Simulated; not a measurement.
# What other settings do to the phonons of Na3TeF (model cell, started as antiperovskite), part 2 of 2

Aim: a phonon run on Na3TeF (model cell, started as antiperovskite) at the usual settings, then tests of other inputs against it.

DFT PBEsol, scalar-relativistic, plane waves, PAW; PAW set soft_1.

So far. Step 2 (Zone-centre response): Before it was imposed, the acoustic sum rule was missed by 0.0021 eV/Å² and the charge sum rule by 0.0071 e. Small misses are needed for a sound result but don't prove that mesh and cutoff are converged. The lowest optical mode is real, 108 cm⁻¹.

The structure was built from a prototype and need not be the compound's stable phase.

### Step 3. The dispersion

Stability and thermal properties need the whole zone. Linear response on a 4×4×4 q mesh gives force constants as far as a supercell of that size would, and the tensors from the zone-centre run are typed in so that the long-range dipole term is interpolated apart.

The input, input.yaml:

```yaml
crystal:
  lattice:
    - [4.6665272377, 0.0, 0.0]
    - [0.0, 4.6665272377, 0.0]
    - [0.0, 0.0, 4.6665272377]
  atoms:
    - { symbol: Te, position: [0.0, 0.0, 0.0] }
    - { symbol: F, position: [0.5, 0.5, 0.5] }
    - { symbol: Na, position: [0.5, 0.5, 0.0] }
    - { symbol: Na, position: [0.5, 0.0, 0.5] }
    - { symbol: Na, position: [0.0, 0.5, 0.5] }
kpoints:
  mp_grid: { grid: [8, 8, 8] }
hamiltonian:
  xc: pbesol
  pseudopotentials: { kind: paw, paw: { folder: soft_1 }, xc_functional: pbe }
scf:
  occupations: { method: fixed }
output:
  eigenvalues: true
phonons:
  method: dfpt
  qmesh: [4, 4, 4]
  temperatures: { t_max: 1000, t_step: 50 }
  qpath:
    path:
      - [[0.0, 0.0, 0.0], [0.0, 0.5, 0.0], [0.5, 0.5, 0.0], [0.0, 0.0, 0.0], [0.5, 0.5, 0.5], [0.0, 0.5, 0.0]]
      - [[0.5, 0.5, 0.5], [0.5, 0.5, 0.0]]
    npoints: 10
  non_analytic_term:
    high_frequency_dielectric_tensor: [[4.1493, 0.0, 0.0], [0.0, 4.1493, 0.0], [0.0, 0.0, 4.1493]]
    born_effective_charges:
      - { species: Te, tensor: [[-1.9231, 0.0, 0.0], [0.0, -1.9231, 0.0], [0.0, 0.0, -1.9231]] }
      - { species: F, tensor: [[-1.4651, 0.0, 0.0], [0.0, -1.4651, 0.0], [0.0, 0.0, -1.4651]] }
      - { species: Na, tensor: [[1.303, 0.0, 0.0], [0.0, 1.303, 0.0], [0.0, 0.0, 0.7821]] }
      - { species: Na, tensor: [[1.303, 0.0, 0.0], [0.0, 0.7821, 0.0], [0.0, 0.0, 1.303]] }
      - { species: Na, tensor: [[0.7821, 0.0, 0.0], [0.0, 1.303, 0.0], [0.0, 0.0, 1.303]] }
    source: "zone-centre run at this cell"
```

On the command line:

```bash
dft run input.yaml --threads 4 --pin off --max-ram 16384MiB --backend cpu --events-out ev --progress --plain --runs-dir out
```

Numbers of over 12 decimals in the logs are rounded to 6 here.

Output:

```text
[...]
Crystal: 5 atoms, lattice volume = 101.621 Å³
Basis set: ecut = 420 eV, 1935 PW (Γ), exchange–correlation on 64×64×64 points (8 copies of the dense FFT grid, shifted against one another)
Bands: 30, of which v1, the nominal top of the filled ones, is band 25 counted from 1 (24 counted from 0)
Symmetry: 48 space group operations
k-points: 35 of 512
[...]
SCF iter   1: F=—  HF=-12147.894678 eV  |F-HF|=—  |Δ(HF+E_count)|=         —  Δρ=2.85e-1  dr2=8.52e1  ethr=3.10e-3  ⟨swp⟩=5.0  Hψ=4323  notcnv=0  defer=88
[...]
SCF iter  15: F=-12135.020382 eV  HF=-12135.020382 eV  |F-HF|=1.82e-12  |Δ(HF+E_count)|=  1.82e-12  Δρ=1.88e-8  dr2=2.84e-13  ethr=1.00e-12  ⟨swp⟩=14.3  Hψ=6238  notcnv=0
SCF 1 converged in 15 iterations: F = -12135.020382 eV  dr2 = 2.84e-13
[...]
NSCF: frozen V_eff on 35 k-points
[...]
DFPT response loops at q = (0, 0, 0) (fractional): preconditioner auto → Resta (q_TF=auto, 2.424 Å⁻¹)  ε∞=5.2 (no band partly filled); β = 1.00, the filter's whole step (`scf.mixing.beta` (0.50) is not read by the response loops at its default; to damp them type it under 1.00, their step now; it binds the ground state too); Broyden in place of MSR1
[...]
SCF converged after 15 iterations
Free energy (F): -12135.020382 eV
[...]
Internal energy: -12135.020382 eV  (E = F + TS)
E sigma→0 (E₀):  -12135.020382 eV
Fermi energy:    4.772030 eV
[...]
--- Band table (eV; the first three rows and the last of 35) ---
  k-point 0: bands = [... 21 lower, 0.3342, 4.5073, 4.5073, 4.5073, 6.9614, 8.8800, 8.8800, 13.0744, ... 1 higher]
  k-point 1: bands = [... 21 lower, 0.3375, 4.0533, 4.5164, 4.5164, 7.3208, 8.9572, 9.3252, 12.5088, ... 1 higher]
  k-point 2: bands = [... 21 lower, 0.3458, 3.2876, 4.5387, 4.5387, 7.8764, 9.1654, 10.4761, 11.7848, ... 1 higher]
  k-point 34: bands = [... 21 lower, 0.1419, 3.2648, 3.2648, 3.2648, 8.9990, 8.9990, 8.9990, 11.2075, ... 1 higher]
--- Phonons (Γ-DFPT): 4 representative perturbations + reference (Σ response iterations 12) ---
  ASR residual: 2.087e-3 → 0.000e0 eV/Å²; symmetrization residual: 7.724e-6 eV/Å²
  ASR residual per site (eV/Å²): 3.47e-6 1.58e-3 2.09e-3 2.09e-3 2.09e-3
[...]
--- Phonons (arbitrary-q DFPT): 10 irreducible q on the 4×4×4 mesh ---
  q = [0.0000, 0.0000, 0.0000] (star 1, of the zone-centre solve; hermiticity 4.96e-6, symmetrization 4.15e-12): -0.00 -0.00 0.00 107.86 107.86 107.86 123.99 123.99 123.99 188.40 188.40 188.40 237.97 237.97 237.97
  q = [0.0000, 0.0000, 0.2500] (star 6, 9 solved perturbations in 1560 linear systems a pass and spin channel, the states on 200 of 512 k-point pairs; hermiticity 2.55e-6, symmetrization 6.53e-12): 41.00 41.00 65.94 105.06 105.06 126.46 128.70 128.70 141.02 185.70 185.70 210.63 237.78 237.78 281.85
[...]
q = [0.0000, 0.2500, -0.5000] (star 12, 15 solved perturbations on 200 of 512 k-point pairs; hermiticity 2.86e-6, symmetrization 6.95e-7): 62.59 71.50 83.22 100.73 111.69 118.21 135.29 135.61 171.53 172.64 178.03 213.58 237.35 246.10 247.72
[...]
sum rule: each row above includes the acoustic sum rule's correction from the zone centre's row sums; it moved no ω² by more than (4.97 cm⁻¹)²
  mesh force constants: q→R imaginary residual 1.21e-18; ASR residual 2.087e-3 → 0.000e0 eV/Å²; symmetrization residual 4.885e-15 eV/Å²
  interpolated dispersion: 63 rows × 15 modes
  density of states and harmonic sums: on the 16×16×16 q-mesh, interpolated from the force constants of a 4×4×4 supercell (with the dipole–dipole term of supplied tensors)
  largest difference from the sums on the solved wave vectors: F 1.39e-2 eV, S 1.79e-5 and C_V 3.97e-6 eV/K
  zero-point energy: 0.140474 eV/cell   skipped modes (ω ≤ 0): 3   left out of the sums: 4.88e-5 of the cell's modes: C_V's classical limit lies that fraction below 3 k_B per atom; for a crystal, a wire or a layer, F and S can be off by more, and a phonons.interpolated_qmesh denser along its periods is the remedy for the sampling
```

The job ended after 17 min (4 threads of Arm Neoverse V1, shared host; peak memory 3.3 GiB).

Numbers from this step:

- sum-rule residual before enforcement: 0.002087 eV/Å²
- lowest frequency on the path: 0 cm⁻¹
- highest frequency on the path or at a solved wavevector: 282 cm⁻¹
- mean frequency: 151.1 cm⁻¹
- Debye temperature (second moment): 304 K
- logarithmic mean frequency: 136.7 cm⁻¹
- lowest mode on the q mesh (acoustic modes at Γ apart): 41 cm⁻¹
- zero-point energy per atom: 28.09 meV
- heat capacity at 300 K: 23.72 J/(mol atoms K)
- vibrational entropy at 300 K: 36.1 J/(mol atoms K)

Frequencies (cm⁻¹) solved at each irreducible wavevector; negative means imaginary. Frequencies by wavevector, by row:

```
q in reciprocal lattice units  star  mode 1  mode 2  mode 3  mode 4  mode 13  mode 14  mode 15
                        0 0 0     1       0       0       0   107.9      238      238      238
                     0 0 0.25     6      41      41    65.9   105.1    237.8    237.8    281.9
                     0 0 -0.5     3      62      62    92.5    97.8    237.7    237.7    279.2
                  0 0.25 0.25    12    52.8    54.7    80.1   108.1    225.3    237.6    265.1
                  0 0.25 -0.5    12    62.6    71.5    83.2   100.7    237.3    246.1    247.7
                  0 -0.5 -0.5     3    62.6    78.5    78.5    80.9    214.5      237    254.8
               0.25 0.25 0.25     8    64.3    64.3    81.9   104.6      226      226      263
               0.25 0.25 -0.5    12    73.3    75.4    82.7    97.2    226.8    228.4    264.1
               0.25 -0.5 -0.5     6    77.3    80.6    80.6    81.1    215.9    217.9    272.3
               -0.5 -0.5 -0.5     1    81.4    81.4    81.4    82.7    217.8    217.8    276.8
```

Symmetry leaves 10 wavevectors to solve. The lowest mode among them, the acoustic zeros apart, lies at q = (0, 0, 0.25) and is real, 41.0 cm⁻¹.

### Step 4. Test: Anderson mixing at beta 1.5

The change under test: Anderson mixing at beta 1.5. Strong mixing can keep the SCF from settling. Against the base run the input also has no typed dielectric and Born tensors, no q mesh and a cap on SCF iterations.

This step: DFT PBEsol, scalar-relativistic, plane waves, PAW.

input.yaml, the sections that differ from step 3:

```yaml
scf:
  occupations: { method: fixed }
  max_iter: 80
  mixing: { algorithm: anderson, beta: 1.5, ndim: 1, preconditioner: none }
phonons:
  method: dfpt
# crystal, kpoints, hamiltonian, output: as in step 3
```

Output:

```text
Error: invalid value for `scf.mixing.beta`: must be finite and in (0, 1]; got 1.5
```

The job ended after 0.03 s (4 threads; peak memory 0.032 GiB).

The program refused the input before any cycle.

The program's message: “Error: invalid value for `scf.mixing.beta`: must be finite and in (0, 1]; got 1.5”

The fault put into the input: mixing far too strong.

### Step 5. Test: spin polarisation on

The change under test: spin polarisation on. A non-magnetic cell should fall back to the same result. Against the base run the input also has no typed dielectric and Born tensors, no q mesh and Gaussian smearing of 0.05 eV.

This step: DFT PBEsol, scalar-relativistic, plane waves, PAW; PAW set soft_1.

input.yaml, the sections that differ from step 4:

```yaml
crystal:
  lattice:
    - [4.6665272377, 0.0, 0.0]
    - [0.0, 4.6665272377, 0.0]
    - [0.0, 0.0, 4.6665272377]
  atoms:
    - { symbol: Te, position: [0.0, 0.0, 0.0], spin: 1.0 }
    - { symbol: F, position: [0.5, 0.5, 0.5] }
    - { symbol: Na, position: [0.5, 0.5, 0.0] }
    - { symbol: Na, position: [0.5, 0.0, 0.5] }
    - { symbol: Na, position: [0.0, 0.5, 0.5] }
scf:
  occupations: { method: gaussian, width: 0.05 }
output:
  eigenvalues: true
  populations: true
magnetization:
  spin_polarized: true
# kpoints, hamiltonian, phonons: as in step 4
```

Output:

```text
zone centre: on kpoints.mp_grid the ground state, and the responses unless they are solved on pairs of k-points, stand on 125 of the mesh's 512 k-points, reduced under 8 symmetry operations, with k and −k counted as one. Each operation leaves every solved displacement unchanged or reverses it
[...]
Crystal: 5 atoms, lattice volume = 101.621 Å³
Basis set: ecut = 420 eV, 1935 PW (Γ), exchange–correlation on 64×64×64 points (8 copies of the dense FFT grid, shifted against one another)
Bands: 31, of which v1, the nominal top of the filled ones, is band 25 counted from 1 (24 counted from 0)
Symmetry: 48 space group operations
[...]
k-points: 35 of 512
[...]
Starting moments: Σ|m| = 1 μB on 1 of 5 sites
[...]
SCF 1 converged in 13 iterations: F = -12135.020382 eV  dr2 = 4.12e-10
[...]
Bands: 30, of which v1, the nominal top of the filled ones, is band 25 counted from 1 (24 counted from 0)
k-points: 125 of 512 (irreducible under 8 space group operations)
[...]
Stability of the state it starts from, as read at its close in the collinear treatment: not read negative (Ritz values of 1 − χ₀K, real part plus size of imaginary part, from 0.98 to 1.0, by its mixing steps under the symmetry group of the SCF that read it); its run was given moments
iter 1 solved again at ethr=6.63e-7 eV; its pass at ethr=3.10e-3 eV (dr2=3.32e-4 eV) is discarded
SCF iter   1: F=—  HF=-12135.020381 eV  |F-HF|=—  |Δ(HF+E_count)|=         —  Δρ=6.28e-7 (↑6.28e-7 ↓6.28e-7)  dr2=9.39e-10  dr2_m=0.00e0  M=0.000 μB ∫|m|=0.000 μB  β_m=0.30  ethr=6.63e-7  ⟨swp⟩=3.1  Hψ=26376  notcnv=0
eigensolver tolerance schedule: the retry pair's looser diagonalisation over-reported the residual by 353054.62 of it (diagonalisation noise at an unbounded share of the residual, at the tolerance the schedule requests for it); recorded, not acted on — ethr = c·dr2/N_el stays at c = 1.0e-1
[...]
spin=Collinear: Resta preconditioning applied to the charge; magnetization (m = ρ↑ − ρ↓) channel mixes plain (no charge-response kernel on spin).
SCF iter   2: F=—  HF=-12135.020382 eV  |F-HF|=—  |Δ(HF+E_count)|=   8.57e-7  Δρ=3.24e-7 (↑3.24e-7 ↓3.24e-7)  dr2=3.75e-10  dr2_m=0.00e0  M=0.000 μB ∫|m|=0.000 μB  β_m=0.30  ethr=1.88e-12  ⟨swp⟩=4.2  Hψ=11440  notcnv=0
[...]
SCF iter   5: F=-12135.020382 eV  HF=-12135.020382 eV  |F-HF|=3.64e-12  |Δ(HF+E_count)|=  5.46e-12  Δρ=5.32e-8 (↑5.32e-8 ↓5.32e-8)  dr2=7.99e-12  dr2_m=0.00e0  M=0.000 μB ∫|m|=0.000 μB  ethr=1.00e-12  ⟨swp⟩=6.4  Hψ=16947  notcnv=0
SCF 2 converged in 5 iterations: F = -12135.020382 eV  dr2 = 7.99e-12
[...]
SCF converged after 5 iterations
Magnetization: 0.0000 μB (25.0000 up, 25.0000 down)
Absolute magnetization: 0.0000 μB (∫|ρ↑−ρ↓|)
[...]
Per-site moments (μB) at R_I (Å): [(0.0, 1.361140), (0.0, 0.962471), (0.0, 0.962471), (0.0, 0.962471), (0.0, 0.962471)]
Free energy (F): -12135.020382 eV
[...]
Internal energy: -12135.020382 eV  (E = F + TS)
E sigma→0 (E₀):  -12135.020382 eV
Fermi energy:    5.867335 eV
[...]
--- Band table (eV; the first three rows and the last of 250) ---
  k-point 0 ↑: bands = [... 21 lower, 0.3342, 4.5073, 4.5073, 4.5073, 6.9614, 8.8800, 8.8800, 13.0744, ... 1 higher]
  k-point 1 ↑: bands = [... 21 lower, 0.3375, 4.0533, 4.5164, 4.5164, 7.3208, 8.9572, 9.3252, 12.5088, ... 1 higher]
  k-point 2 ↑: bands = [... 21 lower, 0.3458, 3.2876, 4.5387, 4.5387, 7.8764, 9.1654, 10.4761, 11.7848, ... 1 higher]
  k-point 124 ↓: bands = [... 21 lower, 0.1419, 3.2648, 3.2648, 3.2648, 8.9990, 8.9990, 8.9990, 11.2075, ... 1 higher]
[...]
ASR residual: 2.074e-3 → 0.000e0 eV/Å²; symmetrization residual: 5.593e-6 eV/Å²
  ASR residual per site (eV/Å²): 1.68e-6 1.65e-3 2.07e-3 2.07e-3 2.07e-3
[...]
non-analytic LO–TO correction: not included (Born effective charges unavailable; polar crystals: no LO–TO splitting at Γ)
--- Löwdin populations: 5 sites ---
  site symbol       q [e]    m [muB]
     0     Te     17.0446     0.0000
     1      F      7.7568     0.0000
     2     Na      8.3529     0.0000
     3     Na      8.3529     0.0000
     4     Na      8.3529     0.0000
  spilling = 0.002796 (of n_electrons = 50.000000)
```

Run time: 76 s. Hardware: 4 threads; peak memory 1.9 GiB; 4.8 min of CPU time.

Numbers from this step:

```yaml
gap_by_spin: 2.189, 2.189 eV
sum_rule_residual_before_enforcement: 0.002074 eV/Å²
```

Without the LO-TO term. Patterns of degenerate modes are one choice out of their space. The modes at Γ (shares of kinetic energy by element, %):

```
mode  frequency (cm⁻¹)  symmetry  Te %  F %  Na %
   1               0.0  acoustic    59    9    32
   2               0.0  acoustic    59    9    32
   3               0.0  acoustic    59    9    32
   4             107.9       T1u    41    8    51
   5             107.9       T1u    41    8    51
   6             107.9       T1u    41    8    51
   7             124.0       T2u     0    0   100
   8             124.0       T2u     0    0   100
   9             124.0       T2u     0    0   100
  10             188.4       T1u     0   30    70
  11             188.4       T1u     0   30    70
  12             188.4       T1u     0   30    70
  13             238.0       T1u     0   53    46
  14             238.0       T1u     0   53    46
  15             238.0       T1u     0   53    46
```

With spin polarisation on the modes at Γ move by less than 0.1 cm⁻¹.

### Step 6. Results

- highest optical mode at the zone centre (no LO-TO term), base: 238 cm⁻¹
- lowest optical zone-centre mode, base: 108 cm⁻¹
- highest optical mode at the zone centre (no LO-TO term), spin polarisation on: 238 cm⁻¹
- lowest optical zone-centre mode, spin polarisation on: 108 cm⁻¹

With Anderson mixing at beta 1.5 the run was refused at the start: mixing far too strong. With spin polarisation on the modes at Γ move by less than 0.1 cm⁻¹. Spin-orbit coupling is left out, which can matter for the heavy elements here. The PAW files were made for PBE and serve the other functionals too. The starting cell was built on a prototype and not taken from a measurement, so the phase need not exist. These are harmonic frequencies at zero temperature: anharmonic shifts, linewidths and thermal expansion are left out.

[Logs are printed without paths, hosts, clocks, repeated set-up lines and the standing remarks that a program may print on its own settings, such as how far it seeks lower states.]

[Hosts, paths, dates, database ids (printed as entryN), source tags and the programs' standing remarks are cut or masked in the printed files.]
